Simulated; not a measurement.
# KCl (001) on ZrN(001): work function and capacitance, part 2 of 5

Wanted: Δφ, ε and EOT of KCl (001) on ZrN(001).

Plane-wave DFT, LDA, built-in PAW.

So far, work function, upper face (eV): step 2 (the bare metal) 2.69.

## (3) Film on the metal, relaxed, 18 atoms, units 1

System of this step: 1 unit of KCl (001) on ZrN(001). The cell holds 18 atoms: 8 Zr, 8 N, 1 K and 1 Cl. Its edges and angles: a = 4.448 Å, b = 4.448 Å, c = 27.941 Å, α = 90.0°, β = 90.0°, γ = 90.0°. Regions: metal, 16 atoms (8 Zr and 8 N); film, 2 atoms (1 K and 1 Cl). Vacuum lies along c.

The structure is relaxed first, because levels and dipoles at a surface follow the positions of the outer atoms.

input.yaml reads:

```yaml
crystal:
  lattice:
    - [4.44770165, 0.0, 0.0]
    - [0.0, 4.44770165, 0.0]
    - [0.0, 0.0, 27.9414997486]
  atoms:
    - { symbol: Zr, position: [0.0, 0.5, 0.3221015365] }
    - { symbol: Zr, position: [0.5, 0.0, 0.3221015365] }
    - { symbol: "N", position: [0.0, 0.0, 0.3221015365] }
    - { symbol: "N", position: [0.5, 0.5, 0.3221015365] }
    - { symbol: Zr, position: [0.0, 0.0, 0.4060030189] }
    - { symbol: Zr, position: [0.5, 0.5, 0.4060030189] }
    - { symbol: "N", position: [0.0, 0.5, 0.4060030189] }
    - { symbol: "N", position: [0.5, 0.0, 0.4060030189] }
    - { symbol: Zr, position: [0.0, 0.5, 0.4899045013] }
    - { symbol: Zr, position: [0.5, 0.0, 0.4899045013] }
    - { symbol: "N", position: [0.0, 0.0, 0.4899045013] }
    - { symbol: "N", position: [0.5, 0.5, 0.4899045013] }
    - { symbol: Zr, position: [0.0, 0.0, 0.5738059837] }
    - { symbol: Zr, position: [0.5, 0.5, 0.5738059837] }
    - { symbol: "N", position: [0.0, 0.5, 0.5738059837] }
    - { symbol: "N", position: [0.5, 0.0, 0.5738059837] }
    - { symbol: K, position: [0.5, 0.5, 0.6778984635] }
    - { symbol: Cl, position: [0.0, 0.0, 0.6778984635] }
kpoints:
  mp_grid: { grid: [8, 8, 1] }
hamiltonian:
  xc: lda
scf:
  occupations: { method: fermi_dirac, width: 0.1 }
  convergence: { dr2_threshold: 1.0e-09 }
efield:
  axis: 3
  dipole_correction: true
  ramp_position: 0.97
  ramp_width: 0.06
relax:
  f_tol: 0.01
  max_steps: 90
  constraints: [{ sites: [0, 1, 2, 3, 4, 5, 6, 7] }]
output:
  write_potential: true
  write_density: true
  volumetric_format: npy
```

Started as:

```console
> dft run input.yaml --threads 4 --pin off --max-ram 12288MiB --backend cpu --events-out ev --progress --plain --runs-dir out
```

Numbers of over 12 decimals in the logs are rounded to 6 here.

Log:

```text
[...]
Crystal: 18 atoms, lattice volume = 552.740 Å³
Basis set: ecut = 420 eV, 10885 PW (Γ)
Bands: 94, of which v1, the nominal top of the filled ones, is band 76 counted from 1 (75 counted from 0)
Symmetry: 8 space group operations
[...]
k-points: 15 of 64
[...]
SCF iter   1: F=—  HF=-38181.603795 eV  |F-HF|=—  |Δ(HF+E_count)|=         —  Δρ=6.04e-3  dr2=7.89e-1  ethr=1.77e-3  p=0.083 e·Å  D=2.73e-2 V/Å  ΔV_dip=-0.76 eV  dr2_dipole=3.92e-1  V_vac-E_F(+/−)=2.21/2.98 eV  ⟨swp⟩=10.2  Hψ=7051  notcnv=0  defer=3
[...]
SCF iter  11: F=-38181.544845 eV  HF=-38181.544845 eV  |F-HF|=3.06e-10  |Δ(HF+E_count)|=  2.69e-10  Δρ=9.89e-8  dr2=8.33e-11  ethr=1.00e-12  p=0.128 e·Å  D=4.19e-2 V/Å  ΔV_dip=-1.17 eV  dr2_dipole=4.03e-13  V_vac-E_F(+/−)=1.93/3.10 eV  ⟨swp⟩=8.3  Hψ=8040  notcnv=0
SCF 1 converged in 11 iterations: F = -38181.544845 eV  dr2 = 8.33e-11
[...]
relax step   1: F+E_penalty+E_count = -38181.54484462 eV  Δ(F+E_penalty+E_count) = +0.000e0 eV  max|allowed force component| = 3.287e0 eV/Å  Δτ_max = 0.0000 Å  (11 SCF iters, accepted)
[...]
SCF iter   1: F=—  HF=-38182.015063 eV  |F-HF|=—  |Δ(HF+E_count)|=         —  Δρ=4.78e-3  dr2=6.34e-1  ethr=3.47e-4  p=0.128 e·Å  D=4.19e-2 V/Å  ΔV_dip=-1.17 eV  dr2_dipole=5.59e-2  V_vac-E_F(+/−)=1.99/3.16 eV  ⟨swp⟩=2.4  Hψ=5056  notcnv=0
[...]
eigensolver tolerance schedule calibrated: the retry pair's looser diagonalisation under-reported the residual by θ = 0.17 (0.18/decade); ethr = c·dr2/N_el runs at the constant in force after the calibration composes with the one it found (an armed cap, an earlier calibration), c = 3.2e-2
[...]
SCF iter   2: F=—  HF=-38181.967020 eV  |F-HF|=—  |Δ(HF+E_count)|=   4.80e-2  Δρ=2.56e-3  dr2=5.49e-2  ethr=1.32e-4  p=0.143 e·Å  D=4.68e-2 V/Å  ΔV_dip=-1.31 eV  dr2_dipole=1.43e-3  V_vac-E_F(+/−)=1.80/3.11 eV  ⟨swp⟩=2.9  Hψ=2894  notcnv=0  defer=1
[...]
SCF iter  10: F=-38181.952604 eV  HF=-38181.952604 eV  |F-HF|=2.91e-10  |Δ(HF+E_count)|=  6.04e-10  Δρ=1.50e-7  dr2=5.01e-10  ethr=1.00e-12  p=0.149 e·Å  D=4.88e-2 V/Å  ΔV_dip=-1.36 eV  dr2_dipole=1.15e-11  V_vac-E_F(+/−)=1.73/3.10 eV  ⟨swp⟩=8.7  Hψ=8854  notcnv=0
SCF 2 converged in 10 iterations: F = -38181.952604 eV  dr2 = 5.01e-10
[...]
relax step   2: F+E_penalty+E_count = -38181.95260429 eV  Δ(F+E_penalty+E_count) = -4.078e-1 eV  max|allowed force component| = 3.089e-1 eV/Å  Δτ_max = 0.1949 Å  (10 SCF iters, accepted)
[...]
SCF iter  11: F=-38182.030772 eV  HF=-38182.030772 eV  |F-HF|=5.46e-10  |Δ(HF+E_count)|=  2.62e-10  Δρ=1.53e-7  dr2=5.20e-10  ethr=1.00e-12  p=0.144 e·Å  D=4.73e-2 V/Å  ΔV_dip=-1.32 eV  dr2_dipole=5.26e-11  V_vac-E_F(+/−)=1.73/3.05 eV  ⟨swp⟩=9.0  Hψ=8935  notcnv=0
SCF 3 converged in 11 iterations: F = -38182.030772 eV  dr2 = 5.20e-10
relax step   3: F+E_penalty+E_count = -38182.03077225 eV  Δ(F+E_penalty+E_count) = -7.817e-2 eV  max|allowed force component| = 1.390e-1 eV/Å  Δτ_max = 0.1609 Å  (11 SCF iters, accepted)
[...]
relax step   4: F+E_penalty+E_count = -38182.03539853 eV  Δ(F+E_penalty+E_count) = -4.626e-3 eV  max|allowed force component| = 4.890e-2 eV/Å  Δτ_max = 0.0331 Å  (9 SCF iters, accepted)
[...]
relax step   5: F+E_penalty+E_count = -38182.03760878 eV  Δ(F+E_penalty+E_count) = -2.210e-3 eV  max|allowed force component| = 2.240e-2 eV/Å  Δτ_max = 0.0571 Å  (9 SCF iters, accepted)
SCF iter   1: F=—  HF=-38182.037679 eV  |F-HF|=—  |Δ(HF+E_count)|=         —  Δρ=1.46e-4  dr2=5.15e-4  ethr=1.92e-6  p=0.132 e·Å  D=4.32e-2 V/Å  ΔV_dip=-1.21 eV  dr2_dipole=2.11e-5  V_vac-E_F(+/−)=1.84/3.04 eV  ⟨swp⟩=3.2  Hψ=3308  notcnv=0  defer=1
[...]
SCF iter   7: F=-38182.037759 eV  HF=-38182.037759 eV  |F-HF|=4.80e-10  |Δ(HF+E_count)|=  3.71e-10  Δρ=1.08e-7  dr2=5.20e-10  ethr=1.00e-12  p=0.131 e·Å  D=4.29e-2 V/Å  ΔV_dip=-1.20 eV  dr2_dipole=3.37e-10  V_vac-E_F(+/−)=1.85/3.04 eV  ⟨swp⟩=8.7  Hψ=8939  notcnv=0
SCF 6 converged in 7 iterations: F = -38182.037759 eV  dr2 = 5.20e-10
relax step   6: F+E_penalty+E_count = -38182.03775933 eV  Δ(F+E_penalty+E_count) = -1.505e-4 eV  max|allowed force component| = 9.334e-3 eV/Å  Δτ_max = 0.0128 Å  (7 SCF iters, accepted)
NSCF: frozen V_eff on 15 k-points
the search or the solves at the SCF's close seem to have found levels that the self-consistency loop had missed (the run counts 1). By its estimate they hold under 1e-12 electrons; where the run keeps them, the occupations were computed again with them
[...]
SCF converged after 7 iterations
Free energy (F): -38182.037759 eV
[...]
Internal energy: -38181.784890 eV  (E = F + TS)
E sigma→0 (E₀):  -38181.911325 eV
Entropy (-TS):   -0.252870 eV (-14.048 meV/atom)
Fermi energy:    5.361814 eV
Dipole field:    D = 0.042905 V/Å  (p = 0.131059 e·Å, saw-weighted, corrected)
Work function:   Φ+ = 1.8455 eV   Φ− = 3.0445 eV
[...]
--- Forces (eV/Å), atoms counted from 1 ---
  atom   1  Zr     0.00000000     0.00000000     1.70362628
  atom   2  Zr     0.00000000     0.00000000     1.70362628
  atom   3  N     -0.00000000     0.00000000    -0.49537692
  atom   4  N     -0.00000000     0.00000000    -0.39027046
  atom   5  Zr    -0.00000000     0.00000000    -0.35027580
  atom   6  Zr    -0.00000000     0.00000000    -0.34052330
  atom   7  N      0.00000000     0.00000000    -0.91855377
  atom   8  N      0.00000000     0.00000000    -0.91855377
  atom   9  Zr     0.00000000     0.00000000     0.00568411
  atom  10  Zr     0.00000000     0.00000000     0.00568411
  atom  11  N     -0.00000000     0.00000000    -0.00190406
  atom  12  N      0.00000000     0.00000000     0.00160017
  atom  13  Zr    -0.00000000     0.00000000    -0.00933358
  atom  14  Zr     0.00000000     0.00000000     0.00175825
  atom  15  N      0.00000000     0.00000000     0.00094760
  atom  16  N      0.00000000     0.00000000     0.00094760
  atom  17  K      0.00000000     0.00000000     0.00101334
  atom  18  Cl     0.00000000     0.00000000    -0.00099308
  max |Σ_I F_I| component: 8.97e-4 eV/Å
--- Band table (eV; the first three rows and the last of 15) ---
  k-point 0: bands = [... 72 lower, 2.9150, 2.9150, 3.0533, 3.0533, 3.5779, 4.4112, 4.6330, 4.6330, ... 14 higher]
  k-point 1: bands = [... 72 lower, 2.9140, 3.0607, 3.2777, 3.5269, 4.1961, 4.6821, 4.8603, 4.8625, ... 14 higher]
  k-point 2: bands = [... 72 lower, 3.0458, 4.0679, 4.2281, 4.5986, 4.8184, 4.9737, 5.2817, 5.4232, ... 14 higher]
  k-point 14: bands = [... 72 lower, 5.9917, 6.6293, 6.6293, 7.3963, 7.6069, 7.6069, 7.6573, 7.6732, ... 14 higher]
--- Relaxed structure (6 steps of the walk, 6 accepted, 0 SCFs on fresh bases) ---
  F+E_penalty+E_count = -38182.03775933 eV   max|allowed force component| = 9.334e-3 eV/Å
  atoms:
    - { symbol: Zr, position: [0.0, 0.500000, 0.3221015365] }
    - { symbol: Zr, position: [0.500000, 0.0, 0.3221015365] }
    - { symbol: N, position: [0.0, 0.0, 0.3221015365] }
    - { symbol: N, position: [0.500000, 0.500000, 0.3221015365] }
    - { symbol: Zr, position: [0.0, 0.0, 0.4060030189] }
    - { symbol: Zr, position: [0.500000, 0.500000, 0.4060030189] }
    - { symbol: N, position: [0.0, 0.500000, 0.4060030189] }
    - { symbol: N, position: [0.500000, 0.0, 0.4060030189] }
    - { symbol: Zr, position: [0, 0.500000, 0.487701] }
    - { symbol: Zr, position: [0.500000, 0.0, 0.487701] }
    - { symbol: N, position: [0, 0.0, 0.488696] }
    - { symbol: N, position: [0.500000, 0.500000, 0.487116] }
    - { symbol: Zr, position: [0, 0.0, 0.569314] }
    - { symbol: Zr, position: [0.500000, 0.500000, 0.564011] }
    - { symbol: N, position: [0, 0.500000, 0.570428] }
    - { symbol: N, position: [0.500000, 0.0, 0.570428] }
    - { symbol: K, position: [0.500000, 0.500000, 0.681447] }
    - { symbol: Cl, position: [0, 0.0, 0.670268] }
```

Elapsed: 2.1 min, on 4 threads of Arm Neoverse V2, shared host; peak memory 1.6 GiB.

Step by step:

| step | energy less that of the first step (eV) | largest force component (eV/Å) |
| --- | --- | --- |
| 1 | 0.0000 | 3.2872 |
| 2 | -0.4078 | 0.3089 |
| 3 | -0.4859 | 0.1390 |
| 4 | -0.4906 | 0.0489 |
| 5 | -0.4928 | 0.0224 |
| 6 | -0.4929 | 0.0093 |

Forces are held to the 8 operations that the run works with; a distortion that breaks them can't arise in this run.

The atoms that moved most (Å):

| atom | dx | dy | dz | length |
| --- | --- | --- | --- | --- |
| Zr14 | 0.000 | 0.000 | -0.274 | 0.274 |
| Cl18 | 0.000 | 0.000 | -0.213 | 0.213 |
| Zr13 | 0.000 | 0.000 | -0.126 | 0.126 |
| K17 | 0.000 | 0.000 | 0.099 | 0.099 |
| N15 | 0.000 | 0.000 | -0.094 | 0.094 |
| N16 | 0.000 | 0.000 | -0.094 | 0.094 |
| N12 | 0.000 | 0.000 | -0.078 | 0.078 |
| Zr9 | 0.000 | 0.000 | -0.062 | 0.062 |

The relaxed structure:

```xyz
18
Lattice="4.4477 0.0000 0.0000 0.0000 4.4477 0.0000 0.0000 0.0000 27.9415" Properties=species:S:1:pos:R:3
Zr    0.0000    2.2239    9.0000
Zr    2.2239    0.0000    9.0000
N     0.0000    0.0000    9.0000
N     2.2239    2.2239    9.0000
Zr    0.0000    0.0000   11.3443
Zr    2.2239    2.2239   11.3443
N     0.0000    2.2239   11.3443
N     2.2239    0.0000   11.3443
Zr    0.0000    2.2239   13.6271
Zr    2.2239    0.0000   13.6271
N     0.0000    0.0000   13.6549
N     2.2239    2.2239   13.6108
Zr    0.0000    0.0000   15.9075
Zr    2.2239    2.2239   15.7593
N     0.0000    2.2239   15.9386
N     2.2239    0.0000   15.9386
K     2.2239    2.2239   19.0407
Cl    0.0000    0.0000   18.7283
```

This step gave:

| Quantity | Value |
| --- | --- |
| energy at zero smearing | -38181.9113 eV |
| work function, upper face | 1.846 eV |
| work function, lower face | 3.045 eV |
| dipole along the normal | 0.1311 e·Å |
| step between the vacuum levels | -1.199 eV |

Running mean over 2.344 and then 3.145 Å of the planar mean; the ramp of the sawtooth is left out. Electron's electrostatic potential energy less the Fermi level against z:

z (Å), electron's electrostatic potential energy less the Fermi level (eV) and a bar from the least value:
```
        4        3.0 ##############################
        5        2.9 ##############################
        6        2.3 #############################
        7       -0.9 ######################
        8       -5.5 ##############
        9       -9.7 #####
       10      -11.7 ##
       11      -12.0 #
       12      -12.2 #
       13      -12.3 
       14      -12.5 
       15      -12.0 #
       16       -9.8 #####
       17       -6.8 ###########
       18       -4.5 ###############
       19       -3.1 ##################
       20       -1.7 #####################
       21        0.2 #########################
       22        1.5 ###########################
       23        1.8 ############################
       24        1.8 ############################
```

The relaxation took 6 steps and lowered the energy by 0.49 eV; the largest force on the free atoms ends at 0.0093 eV/Å.

The work function is now 1.85 eV, -0.84 eV from the bare metal.

## (4) Atoms held, 18 atoms, units 1, field 0.1 V/Å

A sawtooth potential applies the field, turning back in the middle of the vacuum. With the dipole correction the typed value is the field outside the slab. The induced dipole is small, so the SCF threshold is tight.

input.yaml reads:

```yaml
crystal:
  lattice:
    - [4.44770165, 0.0, 0.0]
    - [0.0, 4.44770165, 0.0]
    - [0.0, 0.0, 27.9414997486]
  atoms:
    - { symbol: Zr, position: [0.0, 0.5, 0.3221015365] }
    - { symbol: Zr, position: [0.5, 0.0, 0.3221015365] }
    - { symbol: "N", position: [0.0, 0.0, 0.3221015365] }
    - { symbol: "N", position: [0.5, 0.5, 0.3221015365] }
    - { symbol: Zr, position: [0.0, 0.0, 0.4060030189] }
    - { symbol: Zr, position: [0.5, 0.5, 0.4060030189] }
    - { symbol: "N", position: [0.0, 0.5, 0.4060030189] }
    - { symbol: "N", position: [0.5, 0.0, 0.4060030189] }
    - { symbol: Zr, position: [0.0, 0.5, 0.4877008615] }
    - { symbol: Zr, position: [0.5, 0.0, 0.4877008615] }
    - { symbol: "N", position: [0.0, 0.0, 0.4886959595] }
    - { symbol: "N", position: [0.5, 0.5, 0.4871161927] }
    - { symbol: Zr, position: [0.0, 0.0, 0.5693141692] }
    - { symbol: Zr, position: [0.5, 0.5, 0.5640105428] }
    - { symbol: "N", position: [0.0, 0.5, 0.5704278423] }
    - { symbol: "N", position: [0.5, 0.0, 0.5704278423] }
    - { symbol: K, position: [0.5, 0.5, 0.6814470705] }
    - { symbol: Cl, position: [0.0, 0.0, 0.6702678713] }
kpoints:
  mp_grid: { grid: [8, 8, 1] }
hamiltonian:
  xc: lda
scf:
  occupations: { method: fermi_dirac, width: 0.1 }
  convergence: { dr2_threshold: 1.0e-10 }
efield:
  axis: 3
  dipole_correction: true
  ramp_position: 0.97
  ramp_width: 0.06
  amplitude: 0.1
output:
  write_potential: true
  write_density: true
  volumetric_format: npy
```

Log:

```text
[...]
Crystal: 18 atoms, lattice volume = 552.740 Å³
Basis set: ecut = 420 eV, 10885 PW (Γ)
Bands: 94, of which v1, the nominal top of the filled ones, is band 76 counted from 1 (75 counted from 0)
Symmetry: 8 space group operations
[...]
k-points: 15 of 64
[...]
SCF iter   1: F=—  HF=-38204.268293 eV  |F-HF|=—  |Δ(HF+E_count)|=         —  Δρ=9.50e-2  dr2=9.41e1  ethr=3.10e-3  p=0.146 e·Å  D=4.79e-2 V/Å  ΔV_dip=-1.34 eV  dr2_dipole=6.07e-1  V_vac-E_F(+/−)=9.01/7.78 eV  ⟨swp⟩=7.5  Hψ=6504  notcnv=0  defer=16
[...]
SCF iter  27: F=-38182.059856 eV  HF=-38182.059856 eV  |F-HF|=2.18e-11  |Δ(HF+E_count)|=  1.02e-10  Δρ=1.93e-8  dr2=1.11e-11  ethr=1.00e-12  p=0.310 e·Å  D=1.02e-1 V/Å  ΔV_dip=-2.84 eV  dr2_dipole=7.79e-12  V_vac-E_F(+/−)=2.25/2.52 eV  ⟨swp⟩=16.7  Hψ=6146  notcnv=0
SCF 1 converged in 27 iterations: F = -38182.059856 eV  dr2 = 1.11e-11
[...]
SCF converged after 27 iterations
Free energy (F): -38182.059856 eV
[...]
Internal energy: -38181.807733 eV  (E = F + TS)
E sigma→0 (E₀):  -38181.933795 eV
Entropy (-TS):   -0.252123 eV (-14.007 meV/atom)
Fermi energy:    5.377738 eV
Dipole field:    D = 0.101612 V/Å  (p = 0.310387 e·Å, saw-weighted, corrected)
Work function:   not extracted (applied field tilts the vacuum); planar V_es + V_field profile in the machine report
[...]
--- Band table (eV; the first three rows and the last of 15) ---
  k-point 0: bands = [... 72 lower, 2.9338, 2.9338, 3.0690, 3.0690, 3.5953, 4.4276, 4.6504, 4.6504, ... 14 higher]
  k-point 1: bands = [... 72 lower, 2.9311, 3.0772, 3.2944, 3.5438, 4.2135, 4.6995, 4.8766, 4.8798, ... 14 higher]
  k-point 2: bands = [... 72 lower, 3.0629, 4.0843, 4.2447, 4.6157, 4.8359, 4.9904, 5.2989, 5.4272, ... 14 higher]
  k-point 14: bands = [... 72 lower, 6.0008, 6.6421, 6.6421, 7.4120, 7.6225, 7.6225, 7.6761, 7.6921, ... 14 higher]
```

Elapsed: 83 s, on 4 threads; peak memory 1.8 GiB; 5.4 min of CPU time.

In the SCF lines HF is the Harris–Foulkes energy and dr2 the Hartree energy of the density residual, in eV; the loop may stop once dr2 is under the threshold and the program's other checks hold. Hψ counts applications of the Hamiltonian.

Numbers from this step:

- energy at zero smearing: -38181.9338 eV
- dipole along the normal: 0.3104 e·Å

The dipole is 0.310 e·Å.

## (5) Single point, 18 atoms, units 1, field -0.1 V/Å

input.yaml, as its differences from that of step 4:

```diff
@@ -36,3 +36,3 @@
   ramp_width: 0.06
-  amplitude: 0.1
+  amplitude: -0.1
 output:
```

Log:

```text
[...]
Crystal: 18 atoms, lattice volume = 552.740 Å³
Basis set: ecut = 420 eV, 10885 PW (Γ)
Bands: 94, of which v1, the nominal top of the filled ones, is band 76 counted from 1 (75 counted from 0)
Symmetry: 8 space group operations
[...]
k-points: 15 of 64
[...]
SCF iter   1: F=—  HF=-38204.312973 eV  |F-HF|=—  |Δ(HF+E_count)|=         —  Δρ=9.50e-2  dr2=9.41e1  ethr=3.10e-3  p=-0.146 e·Å  D=-4.79e-2 V/Å  ΔV_dip=1.34 eV  dr2_dipole=4.59e-1  V_vac-E_F(+/−)=7.76/9.00 eV  ⟨swp⟩=7.5  Hψ=6510  notcnv=0  defer=15
[...]
SCF iter  34: F=-38182.033767 eV  HF=-38182.033767 eV  |F-HF|=1.75e-10  |Δ(HF+E_count)|=  1.09e-10  Δρ=4.58e-8  dr2=7.21e-11  ethr=1.00e-12  p=-0.052 e·Å  D=-1.70e-2 V/Å  ΔV_dip=0.47 eV  dr2_dipole=2.42e-12  V_vac-E_F(+/−)=1.43/3.53 eV  ⟨swp⟩=15.6  Hψ=7321  notcnv=0
WARN: efield: at this solve's end the planar-averaged density reaches 1.48e-5 e/Å³ inside the ramp window [0.9342, 0.0658] (bound 1e-5 e/Å³); the window's nearer edge stands 7.06 Å from this solve's nearest atom along the axis. Its free energy, forces, stress, dipole, levels and responses can be off, and this figure does not tell by how much. A short vacuum, a low `basis.ecutwfc` or `basis.ecutrho_ratio` and negative occupations (`scf.occupations.method`) can put density there. See the manual's quickstart, § The vacuum guard
SCF 1 converged in 34 iterations: F = -38182.033767 eV  dr2 = 7.21e-11
[...]
SCF converged after 34 iterations
Free energy (F): -38182.033767 eV
[...]
Internal energy: -38181.780418 eV  (E = F + TS)
E sigma→0 (E₀):  -38181.907093 eV
Entropy (-TS):   -0.253349 eV (-14.075 meV/atom)
Fermi energy:    5.334831 eV
Dipole field:    D = -0.016967 V/Å  (p = -0.051829 e·Å, saw-weighted, corrected)
Work function:   not extracted (applied field tilts the vacuum); planar V_es + V_field profile in the machine report
[...]
Vacuum region:   at the solve's end the planar-averaged density reaches 1.48e-5 e/Å³ inside the ramp window [0.9342, 0.0658] (bound 1e-5 e/Å³)
[...]
--- Band table (eV; the first three rows and the last of 15) ---
  k-point 0: bands = [... 72 lower, 2.8851, 2.8851, 3.0265, 3.0265, 3.5493, 4.3836, 4.6045, 4.6045, ... 14 higher]
  k-point 1: bands = [... 72 lower, 2.8858, 3.0330, 3.2498, 3.4988, 4.1675, 4.6536, 4.8327, 4.8341, ... 14 higher]
  k-point 2: bands = [... 72 lower, 3.0176, 4.0403, 4.2004, 4.5704, 4.7897, 4.9458, 5.2532, 5.4081, ... 14 higher]
  k-point 14: bands = [... 72 lower, 5.9714, 6.6063, 6.6063, 7.3695, 7.5804, 7.5804, 7.6272, 7.6430, ... 14 higher]
```

Elapsed: 94 s, on 4 threads; peak memory 1.8 GiB.

This step gave:

- energy at zero smearing: -38181.9071 eV
- dipole along the normal: -0.05183 e·Å

The dipole is -0.0518 e·Å.

(Part 2 of 5 ends here.)

[Logs are printed without paths, hosts, clocks, repeated set-up lines and the standing remarks that a program may print on its own settings, such as how far it seeks lower states.]

[Hosts, paths, dates, database ids (printed as entryN), source tags and the programs' standing remarks are cut or masked in the printed files.]

[Maps of the electrostatic potential energy from the program leave out the sawtooth potential of an applied field or a dipole correction, so their vacuum need not be flat; planar profiles and work functions include it.]
